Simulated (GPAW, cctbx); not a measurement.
## Bonding in KMnF3 as X-rays see it

Question: by how much does bonding change the X-ray structure factors of KMnF3, how firmly does DFT give the change, and what does a routine refinement make of it?

The structure was built from the perovskite structure type, with a starting volume within about 10 % of a database entry's, and then relaxed; it need not be the stable form. All numbers below are calculated.

**1. Find the equilibrium geometry**

The density hangs on the geometry, so cell and atoms are relaxed first, with the symmetry held. The cutoff is set higher than for the density because stress converges slowly with plane waves.

Settings: GPAW 26.7.0, PBE, 900 eV, 3×3×3 k-points, Fermi–Dirac width 0.05 eV, spin-polarised, BFGS to 0.03 eV/Å.

```text
cell
1.0
     4.347247209    0.000000000    0.000000000
     0.000000000    4.347247209    0.000000000
     0.000000000    0.000000000    4.347247209
K Mn F
1 1 3
Direct
0.000000000 0.000000000 0.000000000
0.500000000 0.500000000 0.500000000
0.000000000 0.500000000 0.500000000
0.500000000 0.000000000 0.500000000
0.500000000 0.500000000 0.000000000
```

```console
$ OMP_NUM_THREADS=1 mpirun -n 4 gpaw python run.py > gpaw.log
```

```text
BFGS:    0      -28.995238        0.427491
BFGS:    1      -29.000878        0.408369
BFGS:    2      -29.027118        0.054342
BFGS:    3      -29.034605        0.004807
cell  4.2431 4.2431 4.2431  90.00 90.00 90.00
volume 76.394 A^3, largest force 0.000 eV/A, largest stress 0.05 GPa
```

After 3 steps the volume has changed by -7.0 % and the energy by -0.039 eV; the largest stress left is 0.05 GPa. It took 50 s on 4 cores of Intel(R) Xeon(R) Platinum 8488C (Sapphire Rapids) (shared host), peak memory 1.2 GiB.

Relaxed structure: Pm-3m (no. 221), a = 4.2431 Å, b = 4.2431 Å, c = 4.2431 Å, α = 90.00°, β = 90.00°, γ = 90.00°.

| atom | mult. | x | y | z |
| --- | --- | --- | --- | --- |
| Mn1 | 1 | 1/2 | 1/2 | 1/2 |
| K1 | 1 | 0 | 0 | 0 |
| F1 | 3 | 0 | 1/2 | 1/2 |

**2. The all-electron density**

X-rays see the whole electron density, so the PAW density is rebuilt with its core regions. Subtracting spherical free atoms from the same code cancels the cores and leaves the deformation density Δρ, the part due to bonding.

Settings: PBE, 550 eV, 5×5×5 k-points, Fermi–Dirac width 0.05 eV, spin-polarised; primitive cell of 5 atoms.

```console
$ OMP_NUM_THREADS=1 mpirun -n 4 gpaw python run.py > gpaw.log
```

```text
|iter:   1|       0s |  -29.679326 | -0.12 |       |  +4.0111|
|iter:   2|       1s |  -29.393695 | -1.93 | -1.04 |  +4.0605|
|iter:   3|       1s |  -28.692845 | -0.88 | -1.08 |  +4.6270|
...
|iter:   7|       4s |  -28.758312c| -5.35 | -3.14 |  +5.0006|
|iter:   8|       4s |  -28.758317c| -6.08 | -3.67 |  +5.0003|
|iter:   9|       5s |  -28.758317c| -7.43c| -4.41c|  +5.0001|
```

```text
grid (48, 48, 48)  electrons 71.000  moved by bonding 1.113 e
deformation density beyond 0.5 A of the nuclei: max 0.202, min -0.071 e/A^3
atom        x       y       z   Voronoi charge  moment
Mn1    0.5000  0.5000  0.5000      0.225       4.48
K 2    0.0000  0.0000  0.0000      0.234       0.00
F 3    0.0000  0.5000  0.5000     -0.153       0.06
F 4    0.5000  0.0000  0.5000     -0.153       0.06
F 5    0.5000  0.5000  0.0000     -0.153       0.06
mean inner potential of superposed free atoms 13.425 V
total magnetic moment 5.000 muB
```

Deformation density in a plane through the shortest contact of the Mn atom at the origin, in 0.01 e/Å³ (clipped at ±99); x from -1.6 to 3.7 Å, y from 2.4 down to -2.4 Å:

```text
 -2  -1   3  13   .   .  13   3  -1  -2  -2  -2  -2  -1   3  13
 -1   0   4  13   .   .  13   4   0  -1  -2  -2  -1   0   4  12
 -2  -1   2   7  11  11   7   2  -1  -2  -1  -1  -2  -1   2   7
 -1  -2  -3   0   3   4   0  -3  -2  -1   0   0  -1  -2  -3   0
  3  -2  -5  -6  -2  -2  -6  -5  -2   3   4   4   3  -2  -5  -6
 11   2  -5   2   .   .   2  -5   2  11   .   .  11   2  -5   3
  8   5  -3  20   .   .  20  -3   5   9   .   .  10   4  -2  21
 11   2  -5   2   .   .   2  -5   2  11   .   .  11   2  -5   3
  3  -2  -5  -6  -2  -2  -6  -5  -2   3   4   4   3  -2  -5  -6
 -1  -2  -3   0   3   4   0  -3  -2  -1   0   0  -1  -2  -3   0
 -2  -1   2   7  11  11   7   2  -1  -2  -1  -1  -2  -1   2   7
 -1   0   4  13   .   .  13   4   0  -1  -2  -2  -1   0   4  12
 -2  -1   3  13   .   .  13   3  -1  -2  -2  -2  -2  -1   3  13
```

Atoms in or within 0.15 Å of the plane: Mn (0.0, 0.0), F (2.1, 0.0), F (0.0, 2.1), F (0.0, -2.1) Å. Dots mark points within about 0.45 Å of a nucleus; large values next to them are atomic features.

F gains most (-0.15 e) and K loses most (+0.23 e), as electronegativity suggests. Such charges fall far short of formal ones, since overlapping free atoms already put density on their neighbours. Along the shortest contact from the Mn atom at the map's origin, Mn–F at 2.12 Å, Δρ is 0.00 e/Å³ at the midpoint; the highest value on the line, +0.23, lies at the edge of the range, 0.5 Å from Mn, and is an atomic rather than a bond feature: little piles up between the atoms. At the midpoints of other shortest contacts it is -0.01 (K–F, 3.00 Å) and -0.03 (F–F, 3.00 Å) e/Å³. Point values carry grid noise of about 0.01 e/Å³. The cell's moment is 5.00 μB; the largest inside an atomic sphere is 4.48 μB. The run needed 9 iterations, 13 s.

**3. From the density to structure factors**

The Fourier components of Δρ, added to those of the free atoms, give the static X-ray structure factors; the Mott–Bethe relation turns them into the Fourier components V of the potential that fast electrons feel.

```text
static structure factors of the conventional cell: F in electrons, V (Mott-Bethe) in volts
   h  k  l      d  |F| table  |F| free   |F| DFT   change   |V| free  |V| DFT  change %
   0  1  0  4.2431    13.799    13.768    14.001    0.232     1.330    1.080    -18.8
   0  1  1  3.0003    27.623    27.627    27.443   -0.184     3.982    4.082      2.5
   1  1  1  2.4498    14.636    14.591    15.136    0.546     2.308    2.111     -8.5
   0  2  0  2.1216    48.782    48.571    49.245    0.673     6.057    5.875     -3.0
   0  2  1  1.8976    10.663    10.527    10.793    0.266     0.966    0.909     -5.9
   1  2  1  1.7322    22.175    22.140    22.219    0.079     2.315    2.301     -0.6
   0  2  2  1.5002    38.788    38.710    38.881    0.171     4.360    4.337     -0.5
   1  2  2  1.4144     8.718     8.656     8.751    0.095     0.761    0.750     -1.5
   0  3  0  1.4144     8.718     8.656     8.811    0.155     0.761    0.743     -2.4
   0  3  1  1.3418    19.161    19.162    19.251    0.088     1.711    1.701     -0.6
   1  3  1  1.2793     7.517     7.545     7.447   -0.099     1.321    1.331      0.7
   2  2  2  1.2249    32.784    32.799    32.803    0.004     3.439    3.438     -0.0
   0  3  2  1.1768     7.224     7.212     7.267    0.055     0.647    0.643     -0.7
   1  3  2  1.1340    17.221    17.230    17.252    0.022     1.371    1.369     -0.1
```

The largest X-ray change is +0.67 e on 020, 1.4 % of |F|. For electrons V goes as (Z − F)/g², so a change of F counts against Z − F, which is small at low angle and wherever the atoms' terms cancel: |V| of 010 moves by -18.8 % (1.33 to 1.08 V) against +1.7 % in |F|. The tabulated Hartree–Fock atoms differ from the free DFT atoms by up to 0.21 e, so the choice of reference atom matters too.

**4. The functional ladder**

The same geometry is run with other functionals, to see whether the bonding signal is larger than the spread between approximations. Free atoms are LDA for LDA and PBE otherwise. Any other changed setting is in the row's label.

```csv
run,ΔF 020 (e),ΔF 111 (e),ΔF 021 (e),q(F) (e),moved (e),time
PBE,+0.673,+0.546,+0.266,-0.153,1.113,13 s
LDA,+0.600,+0.489,+0.244,-0.146,1.028,11 s
RPBE,+0.727,+0.588,+0.280,-0.157,1.184,13 s
PBE width 1.2 (unsound),+0.557,+0.474,+0.209,-0.119,1.032,26 s
```

At the base's settings ΔF(020) spans +0.600 to +0.727 e, a spread of 19 % of the PBE value; over the three listed reflections the spread is at most 19 %, so sign and size hold across the functionals. The run marked unsound (smearing far too wide) misses ΔF(020) by 0.116 e. Times are from shared hosts.

**5. Refining ordinary atoms against data with bonding**

Routine crystallography fits spherical atoms. To see the bias, intensities are simulated from tabulated atoms plus the DFT change ΔF, so that bonding alone can misfit (4944 reflections of the full sphere, merged to the counts below, to 0.4 Å, 0.5 % proportional noise plus counting noise, assumed isotropic U as listed, Δρ smeared by the mean U) and refined with cctbx over different ranges.

| range | data | R1 | GooF | U Mn1 (true 0.007) | U K1 (true 0.0076) | U F1 (true 0.0094) | largest shift (Å) | Δρ max, min (e/Å³) |
| --- | --- | --- | --- | --- | --- | --- | --- | --- |
| all data | 163 | 0.0053 | 2.16 | 0.0070 | 0.0076 | 0.0094 | 0.0000 | 0.17, -0.22 |
| low resolution, d > 0.84 | 26 | 0.0052 | 4.17 | 0.0073 | 0.0083 | 0.0098 | 0.0000 | 0.10, -0.06 |
| high order, d < 0.75 | 129 | 0.0040 | 1.12 | 0.0070 | 0.0076 | 0.0093 | 0.0000 | 0.09, -0.13 |
| occupancies free, d > 0.7 | 41 | 0.0045 | 2.74 | 0.0073 | 0.0077 | 0.0103 | 0.0000 | 0.07, -0.06 |

With all data GooF is 2.16, so the misfit of spherical atoms stands above the noise; the top residual peak lies 0.47 Å from Mn and 1.65 Å from F. U of K1 is off by +9 % at low resolution and by +0 % from high-order data, where mostly the cores scatter (GooF 1.12). Symmetry fixes every coordinate, so the shifts are zero by construction. With Mn1 held at 1 and the scale free, the other occupancies refine to K1 0.993(0.003) and F1 1.015(0.004), on sites that are all full: they absorb part of the misfit, and only ratios to the fixed site mean anything.

**6. Answer**

Bonding moves 1.11 e in the primitive cell of KMnF3 and changes the structure factors of the conventional cell in the table above by at most 0.67 e (020, 1.4 %), and among reflections above 2 % of the strongest by up to 3.7 % (111). The shortest bond, Mn–F, has Δρ = 0.00 e/Å³ at its midpoint. At the base's settings ΔF(020) spans +0.600 to +0.727 e, a spread of 19 % of the PBE value; over the three listed reflections the spread is at most 19 %, so sign and size hold across the functionals. With all data GooF is 2.16, so the misfit of spherical atoms stands above the noise. Limits: static density, frozen cores, no spin–orbit coupling; a ferromagnetic start is the only order tried, and the real ground state may be antiferromagnetic or insulating; no Hubbard U on Mn.

[Outputs are excerpts: Python notices, other lines and further rows are left out; steps that failed or that the build refused (PBEsol, TPSS) are not shown.]

[Logs are printed without paths, hosts, clocks, repeated set-up lines and the standing remarks that a program may print on its own settings, such as how far it seeks lower states.]
